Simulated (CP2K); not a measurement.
**Inner-shell spectrum of 3-acetylthiophene**

Wanted: line positions and strengths at the S L₂,₃ edge of 3-acetylthiophene.

Program: CP2K 2026.2. Level of theory: linear-response TDDFT with core-valence separation, all-electron GAPW. Results are calculated unless marked as measured.

## 1. The structure

Bond lengths: C1–C2 1.509 Å, C2–O3 1.231 Å, C2–C4 1.468 Å, C4–C5 1.438 Å, C5–C6 1.377 Å, C6–S7 1.707 Å, C4–C8 1.384 Å, S7–C8 1.713 Å, C1–H9 1.094 Å, C1–H10 1.093 Å, C1–H11 1.093 Å, C5–H12 1.085 Å, C6–H13 1.082 Å, C8–H14 1.081 Å. Angles: C1–C2–O3 120.1°, C1–C2–C4 119.0°, O3–C2–C4 120.8°, C2–C1–H9 109.5°, C2–C1–H10 110.1°, C2–C1–H11 110.1°, H9–C1–H10 108.4°, H9–C1–H11 108.4°, H10–C1–H11 110.4°, C2–C4–C5 124.5°, C2–C4–C8 125.2°, C5–C4–C8 110.3°, C4–C5–C6 113.0°, C4–C5–H12 123.8°.

## 2. Geometry

The start structure is a rough guess, built from the bonding pattern.

run.inp

```
&GLOBAL
  PROJECT mol
  RUN_TYPE GEO_OPT
  PRINT_LEVEL LOW
  PREFERRED_DIAG_LIBRARY SCALAPACK
&END GLOBAL
&MOTION
  &GEO_OPT
    OPTIMIZER BFGS
    MAX_ITER 60
    MAX_FORCE 6.0E-4
    MAX_DR 6.0E-3
    RMS_DR 3.0E-3
  &END GEO_OPT
&END MOTION
&FORCE_EVAL
  &DFT
    BASIS_SET_FILE_NAME BASIS_MOLOPT_UZH
    POTENTIAL_FILE_NAME POTENTIAL_UZH
    CHARGE 0
    &MGRID
      CUTOFF 320
      REL_CUTOFF 40
    &END MGRID
    &SCF
      EPS_SCF 1.0E-6
      MAX_SCF 60
    &END SCF
    &XC
      &XC_FUNCTIONAL PBE
      &END XC_FUNCTIONAL
    &END XC
  &END DFT
  &SUBSYS
    &CELL
      ABC 14 14 14
      PERIODIC XYZ
    &END CELL
    &TOPOLOGY
      &CENTER_COORDINATES
      &END CENTER_COORDINATES
    &END TOPOLOGY
    &COORD
      C    -2.256700    0.221300   -0.158100
      C    -1.090300   -0.625400    0.288100
      O    -1.287800   -1.714900    0.826100
      C     0.274000   -0.130000    0.070500
      C     1.466700   -0.838100    0.448200
      C     2.620100   -0.155800    0.133200
      S     2.288800    1.340800   -0.618600
      C     0.599400    1.076700   -0.523100
      H    -3.192900   -0.293600    0.078300
      H    -2.213800    0.379500   -1.238900
      H    -2.248000    1.179400    0.368400
      H     1.464000   -1.809300    0.931500
      H     3.641500   -0.465500    0.309000
      H    -0.065000    1.834900   -0.914500
    &END COORD
    &KIND C
      BASIS_SET TZV2P-MOLOPT-PBE-GTH-q4
      POTENTIAL GTH-PBE-q4
    &END KIND
    &KIND O
      BASIS_SET TZV2P-MOLOPT-PBE-GTH-q6
      POTENTIAL GTH-PBE-q6
    &END KIND
    &KIND S
      BASIS_SET TZV2P-MOLOPT-PBE-GTH-q6
      POTENTIAL GTH-PBE-q6
    &END KIND
    &KIND H
      BASIS_SET TZV2P-MOLOPT-PBE-GTH-q1
      POTENTIAL GTH-PBE-q1
    &END KIND
  &END SUBSYS
&END FORCE_EVAL
```

On the command line:

```
> OMP_NUM_THREADS=2 cp2k.psmp -i run.inp -o run.out
```

Numbers of over 12 decimals in the logs are rounded to 6 here.

Output:

```text
 [... set-up and first SCF ...]
    19 DIIS/Diag.  0.71E-06    1.4     0.00000062       -63.9103337440 -2.23E-12
  *** SCF run converged in    19 steps ***
  Electronic density on regular grids:        -41.9999999990        0.0000000010
  Core density on regular grids:               41.9999999969       -0.0000000031
  Total charge density on r-space grids:       -0.0000000022
  Total charge density g-space grids:          -0.0000000022
  Overlap energy of the core charge distribution:               3.11199e-06
[...]
Total charge density on r-space grids:        0.0000000178
  Total charge density g-space grids:           0.0000000178
  Overlap energy of the core charge distribution:               2.92699e-06
  Self energy of the core charge distribution:               -154.142722
  Core Hamiltonian energy:                                     45.113442
  Hartree energy:                                              63.406749
  Exchange-correlation energy:                                -18.289214
  Total energy:                                               -63.911743
 ENERGY| Total FORCE_EVAL ( QS ) energy [hartree]            -63.911743
```

Run time: 3.4 min. Hardware: 2 threads of Arm Neoverse V1, shared host; peak memory 1.5 GiB.

The optimisation converged. Bond lengths (Å): C1–C2 1.516, C2–O3 1.233, C2–C4 1.484, C4–C5 1.431, C4–C8 1.387, C5–C6 1.370, C6–S7 1.727, S7–C8 1.708, C–H 1.085 to 1.100.

## 3. S L₂,₃ edge, PBEh(45%), aug-cc-pVDZ

One atom of each bonding pattern is excited: S7 (bonded to 2 C).

run.inp

```
&GLOBAL
  PROJECT mol
  RUN_TYPE ENERGY
  PRINT_LEVEL LOW
  PREFERRED_DIAG_LIBRARY SCALAPACK
&END GLOBAL
&FORCE_EVAL
  &DFT
    BASIS_SET_FILE_NAME EMSL_BASIS_SETS
    POTENTIAL_FILE_NAME POTENTIAL
    AUTO_BASIS RI_XAS MEDIUM
    CHARGE 0
    &MGRID
      CUTOFF 300
      REL_CUTOFF 50
      NGRIDS 5
    &END MGRID
    &QS
      METHOD GAPW
    &END QS
    &POISSON
      PERIODIC NONE
      PSOLVER WAVELET
    &END POISSON
    &SCF
      SCF_GUESS ATOMIC
      EPS_SCF 1.0E-07
      MAX_SCF 60
    &END SCF
    &RELATIVISTIC
      METHOD ZORA
      ZORA_TYPE MP
      TRANSFORMATION ATOM
    &END RELATIVISTIC
    &XC
      &XC_FUNCTIONAL
        &HYB_GGA_XC_PBEH
          _BETA 0.45
        &END HYB_GGA_XC_PBEH
      &END XC_FUNCTIONAL
      &HF
        FRACTION 0.45
        &MEMORY
          MAX_MEMORY 4800
        &END MEMORY
      &END HF
    &END XC
    &XAS_TDP
      &DONOR_STATES
        DEFINE_EXCITED BY_INDEX
        ATOM_LIST 7
        STATE_TYPES 2p
        N_SEARCH 12
        LOCALIZE
      &END DONOR_STATES
      TAMM_DANCOFF T
      N_EXCITED 16
      EXCITATIONS RCS_SINGLET
      EXCITATIONS RCS_TRIPLET
      SOC
      GRID S 150 200
      &KERNEL
        RI_REGION 3
        &XC_FUNCTIONAL
          &HYB_GGA_XC_PBEH
            _BETA 0.45
          &END HYB_GGA_XC_PBEH
        &END XC_FUNCTIONAL
        &EXACT_EXCHANGE
          FRACTION 0.45
        &END EXACT_EXCHANGE
      &END KERNEL
    &END XAS_TDP
    &LOCALIZE
    &END LOCALIZE
  &END DFT
  &SUBSYS
    &CELL
      ABC 15 15 15
      PERIODIC NONE
    &END CELL
    &TOPOLOGY
      &CENTER_COORDINATES
      &END CENTER_COORDINATES
    &END TOPOLOGY
    &COORD
      C    -2.257364    0.215288   -0.154314
      C    -1.084276   -0.638327    0.286224
      O    -1.261777   -1.738771    0.814107
      C     0.288501   -0.118932    0.065915
      C     1.463499   -0.840100    0.450141
      C     2.618905   -0.170061    0.143515
      S     2.288342    1.345228   -0.615179
      C     0.600730    1.095008   -0.527820
      H    -3.188180   -0.306386    0.087345
      H    -2.215209    0.406975   -1.236328
      H    -2.241037    1.191327    0.351825
      H     1.421049   -1.812952    0.933180
      H     3.646507   -0.474562    0.316972
      H    -0.079690    1.846267   -0.915583
    &END COORD
    &KIND C
      BASIS_SET aug-cc-pVDZ
      POTENTIAL ALL
    &END KIND
    &KIND O
      BASIS_SET aug-cc-pVDZ
      POTENTIAL ALL
    &END KIND
    &KIND S
      BASIS_SET aug-cc-pVDZ
      POTENTIAL ALL
    &END KIND
    &KIND H
      BASIS_SET aug-cc-pVDZ
      POTENTIAL ALL
    &END KIND
  &END SUBSYS
&END FORCE_EVAL
```

Output:

```text
[banner, memory and clock lines left out]
 [... set-up lines ...]
 [... banner ...]
 TOTAL NUMBERS AND MAXIMUM NUMBERS
  Total number of            - Atomic kinds:                                   4
                             - Atoms:                                         14
                             - Shell sets:                                    94
                             - Shells:                                       104
                             - Primitive Cartesian functions:                185
                             - Cartesian basis functions:                    258
                             - Spherical basis functions:                    242
  Maximum angular momentum of the orbital basis functions:                     2
 SCF PARAMETERS         Density guess:                                    ATOMIC
                        max_scf:                                              60
                        max_scf_history:                                       0
                        max_diis:                                              4
                        eps_scf:                                        1.00E-07
                        eps_scf_history:                                0.00E+00
                        eps_diis:                                       1.00E-01
                        eps_eigval:                                     1.00E-05
                        level_shift [a.u.]:                             0.000000
                        Mixing method:                           DIRECT_P_MIXING
                        No outer SCF
 Extrapolation method: initial_guess
 Number of electrons:                                                         66
 Number of occupied orbitals:                                                 33
 Number of molecular orbitals:                                                33
 Number of orbital functions:                                                242
 Number of independent orbital functions:                                    242
 SCF WAVEFUNCTION OPTIMIZATION
  Step     Update method      Time    Convergence         Total energy    Change
     1 P_Mix/Diag. 0.40E+00   36.0     4.11284698      -709.3333906735 -7.09E+02
     2 P_Mix/Diag. 0.40E+00    5.3     2.10818977      -708.1086702597  1.22E+00
     3 P_Mix/Diag. 0.40E+00    5.3     0.95654731      -707.5519960601  5.57E-01
     4 P_Mix/Diag. 0.40E+00    5.4     0.52376135      -707.2847547021  2.67E-01
     5 P_Mix/Diag. 0.40E+00    5.5     0.31049211      -707.1491963956  1.36E-01
     6 P_Mix/Diag. 0.40E+00    5.3     0.18351515      -707.0770739810  7.21E-02
     7 P_Mix/Diag. 0.40E+00    5.4     0.10808510      -707.0372405091  3.98E-02
     8 P_Mix/Diag. 0.40E+00    5.4     0.06339009      -707.0146334613  2.26E-02
     9 DIIS/Diag.  0.13E-02    5.3     0.07402686      -707.0015593991  1.31E-02
    10 DIIS/Diag.  0.20E-03    5.4     0.00026760      -706.9827208427  1.88E-02
    11 DIIS/Diag.  0.13E-03    5.4     0.00053079      -706.9827209129 -7.03E-08
    12 DIIS/Diag.  0.12E-03    5.3     0.00035917      -706.9827209400 -2.71E-08
    13 DIIS/Diag.  0.21E-04    5.4     0.00003024      -706.9827209625 -2.26E-08
    14 DIIS/Diag.  0.12E-04    5.4     0.00000881      -706.9827209628 -2.29E-10
    15 DIIS/Diag.  0.19E-05    5.5     0.00000756      -706.9827209629 -9.40E-11
    16 DIIS/Diag.  0.51E-06    5.4     0.00000175      -706.9827209629 -5.46E-12
    17 DIIS/Diag.  0.40E-06    5.4     0.00000036      -706.9827209629  6.82E-13
    18 DIIS/Diag.  0.29E-06    5.4     0.00000032      -706.9827209629  0.00E+00
    19 DIIS/Diag.  0.12E-06    5.3     0.00000012      -706.9827209629 -1.14E-13
    20 DIIS/Diag.  0.64E-07    5.4     0.00000003      -706.9827209629 -6.82E-13
  *** SCF run converged in    20 steps ***
  Electronic density on regular grids:        -46.0435844900       19.9564155100
  Core density on regular grids:               66.0000000000       -0.0000000000
  Hard and soft densities (Lebedev):         -332.6705913103     -312.7141762552
  Total Rho_soft + Rho1_hard - Rho1_soft      -65.9999995451
  Total charge density (r-space):               0.0000004549
  Total Rho_soft + Rho0_soft (g-space):         0.0000005443
  Overlap energy of the core charge distribution:               1.07018e-05
  Self energy of the core charge distribution:               -427.992936
  Core Hamiltonian energy:                                   -277.850864
  Hartree energy:                                             141.631739
  Exchange-correlation energy:                                -12.829873
  Hartree-Fock Exchange energy:                               -29.897930
  GAPW| Exc from hard and soft atomic rho1:                   -25.866994
  GAPW| local Eh = 1 center integrals:                        -74.175874
  Total energy:                                              -706.982721
  !===========================================================================!
  !                              XAS TDP                                      !
  !    Starting TDDFPT driven X-rays absorption spectroscopy calculations     !
  !===========================================================================!
  # Create and initialize the XAS_TDP environment
 LOCALIZE| The spread relative to a set of orbitals is computed
 LOCALIZE| Orbitals to be localized: Those with index between          1 and       12
 LOCALIZE| Spread defined by the Berry phase operator
 LOCALIZE| Optimal unitary transformation generated by Jacobi algorithm
  XAS_TDP| Reference calculation: Restricted Closed-Shell Kohn-Sham
  XAS_TDP| Tamm-Dancoff Approximation (TDA): On
  XAS_TDP| Transition Dipole Representation: VELOCITY
  XAS_TDP| EPS_PGF_XAS: 1.0E-05 (= EPS_PGF_ORB)
  XAS_TDP| EPS_FILTER: 1.0E-10
  XAS_TDP| Radial Grid(s) Info: Kind,  na,  nr
                                   S, 150, 200
  XAS_TDP| RI Region's Radius:  3.00 Ang
  XAS_TDP| XC Kernel Functional(s) used for the kernel:
 [... set-up lines ...]
  XAS_TDP| Exact Exchange Kernel: Yes
  EXACT_EXCHANGE| Scale: 0.450
  EXACT_EXCHANGE| Potential : Coulomb
  EXACT_EXCHANGE| EPS_SCREENING: 1.0E-08
  XAS_TDP| Overlap matrix occupation:  1.00
  # Localizing core orbitals for better identification
    Spread Functional     sum_in -w_i ln(|z_in|^2)    sum_in w_i(1-|z_in|^2)
                          sum_in w_i(1-|z_in|^2)/n
    Initial Spread (Berry) :                 1.6932156175        1.6904397495
                                             0.1408699791
    Localization by iterative Jacobi rotation
    Localization  for spin   1 converged in   1725 iterations
    Spread Functional     sum_in -w_i ln(|z_in|^2)    sum_in w_i(1-|z_in|^2)
                          sum_in w_i(1-|z_in|^2)/n
    Total Spread (Berry) :                   1.4525348999        1.4507313702
                                             0.1208942809
  # Diagonalize localized MOs wrt the KS matrix in the subspace of each excited
    atom for better donor state identification.
  # Assign the relevant subset of the   12  lowest energy MOs to excited atoms
                    Associated    Associated        Distance to   MO spread (Ang^2)
  Spin  MO index    atom index     atom kind    MO center (Ang)   -w_i ln(|z_ij|^2)
     1         1             7             S          5.466E-06           3.566E-03
     1         9             7             S          1.941E-03           7.645E-02
     1        10             7             S          1.169E-04           6.825E-02
     1        11             7             S          1.850E-03           6.819E-02
     1        12             7             S          3.916E-05           6.808E-02
  # Integrating the xc kernel on the atomic grids ...
      Excited atom, natoms in RI_REGION:
                 7                    7
  # Computing the RI 3-center Coulomb integrals ...
  # Computing the RI 3-center Exchange integrals for batch    1(/   1) of 1 atoms of kind: S
  # Start of calculations for donor state of type 2p for atom   7 of kind S
    The following localized MO(s) have been associated with the donor state(s)
    based on the overlap with the components of a minimal STO basis:
                                             Spin   MO index     overlap(sum)
                                                1         10          1.66219
                                                1         11          1.57465
                                                1         12          1.35534
    The next best overlap for spin 1 is 0.01760 for MO with index    9
    Mulliken population analysis retricted to the associated MO(s) yields:
                                                  Spin  MO index     charge
                                                     1        10      1.004
                                                     1        11      1.002
                                                     1        12      1.000
    Calculations done:
    First singlet XAS excitation energy (eV):                164.535569
    First triplet XAS excitation energy (eV):                164.298458
    First SOC XAS excitation energy (eV):                    163.975220
  !===========================================================================!
  !     End of TDDFPT driven X-rays absorption spectroscopy calculations      !
  !===========================================================================!
 ENERGY| Total FORCE_EVAL ( QS ) energy [hartree]           -706.982721
```

Elapsed: 2.5 min, on 2 threads; peak memory 3.4 GiB; 4.5 min of CPU time.

242 basis functions. The leading line of an atom is its first one with 35 % of the strongest within 2.5 eV of its lowest line over the strength cut. The first lines with a strength over 0.0003, states within 0.01 eV together:

```
              atom  energy (eV)  states  strength, one atom
S7 (bonded to 2 C)       164.15       1              0.0003
                         164.62       1              0.0022
                         164.90       1              0.0018
                         165.69       2              0.0017
                         166.01       1              0.0038
                         166.32       1              0.0007
                         166.37       4              0.0006
```

Broadened with Gaussians of full width 0.5 eV, alike atoms added (oscillator strength per eV; rows of zeros left out):

```
E (eV)    sum
164.00  0.001
164.25  0.002
164.50  0.005
164.75  0.006
165.00  0.004
165.25  0.002
165.50  0.003
165.75  0.007
166.00  0.009
166.25  0.009
166.50  0.017
166.75  0.024
167.00  0.011
167.25  0.003
167.50  0.007
167.75  0.017
168.00  0.017
168.25  0.008
168.50  0.002
168.75  0.003
169.00  0.005
169.25  0.007
169.50  0.004
169.75  0.002
170.00  0.002
170.25  0.002
170.50  0.002
```

## 4. GW2X correction, S L₂,₃ edge

Changed: GW2X switched on. The orbitals of the earlier run with this functional and basis are copied in, so most of the SCF is skipped.

Edit run.inp of step 3 so:

```diff
@@ -25,3 +25,3 @@
     &SCF
-      SCF_GUESS ATOMIC
+      SCF_GUESS RESTART
       EPS_SCF 1.0E-07
@@ -72,2 +72,4 @@
       &END KERNEL
+      &GW2X
+      &END GW2X
     &END XAS_TDP
```

Output:

```text
 [... SCF ...]
 Total energy:                                              -706.982721
 [...]
  # Start of calculations for donor state of type 2p for atom   7 of kind S
    The following localized MO(s) have been associated with the donor state(s)
    based on the overlap with the components of a minimal STO basis:
                                             Spin   MO index     overlap(sum)
                                                1         10          1.66219
                                                1         11          1.57465
                                                1         12          1.35534
    The next best overlap for spin 1 is 0.01760 for MO with index    9
    Mulliken population analysis retricted to the associated MO(s) yields:
                                                  Spin  MO index     charge
                                                     1        10      1.004
                                                     1        11      1.002
                                                     1        12      1.000
    - GW2X correction for donor MO with spin  1 and MO index   10:
                             iteration                convergence (eV)
                                     1                        9.121432
                                     2                        1.207738
                                     3                        0.009053
      Final GW2X shift for this donor MO (eV):   2.887565
    - GW2X correction for donor MO with spin  1 and MO index   11:
                             iteration                convergence (eV)
                                     1                        9.127770
[...]
Final GW2X shift for this donor MO (eV):   2.951750
    - GW2X correction for donor MO with spin  1 and MO index   12:
                             iteration                convergence (eV)
[...]
2                        1.224843
                                     3                        0.009325
      Final GW2X shift for this donor MO (eV):   2.943202
    Calculations done:
    First singlet XAS excitation energy (eV):                167.484899
    First triplet XAS excitation energy (eV):                167.239784
    First SOC XAS excitation energy (eV):                    166.914474
    Ionization potentials for XPS (GW2X + SOC):              172.681958
                                                             171.631319
                                                             171.539227
  !===========================================================================!
  !     End of TDDFPT driven X-rays absorption spectroscopy calculations      !
  !===========================================================================!
 ENERGY| Total FORCE_EVAL ( QS ) energy [hartree]           -704.827768
```

It took 50 s on 2 threads; peak memory 3.6 GiB; 91 s of CPU time.

The closing ENERGY line (-704.828 Ha) differs from the SCF total energy (-706.983 Ha); it is printed after the GW2X step and isn't used here.

The lowest line over the strength cut lies at 167.07 eV, against 164.15 eV (PBEh(45%), aug-cc-pVDZ).

Core ionisation energies at this level: S7 171.54/171.63/172.68 eV; the 2p½ level lies 1.10 eV above the 2p3/2 pair.

(Continued in part 2 of 2.)

[Banner, clock and machine lines of the logs are left out without a mark of their own.]

[Logs are printed without paths, hosts, clocks, repeated set-up lines and the standing remarks that a program may print on its own settings, such as how far it seeks lower states.]

[Hosts, paths, dates, database ids (printed as entryN), source tags and the programs' standing remarks are cut or masked in the printed files.]
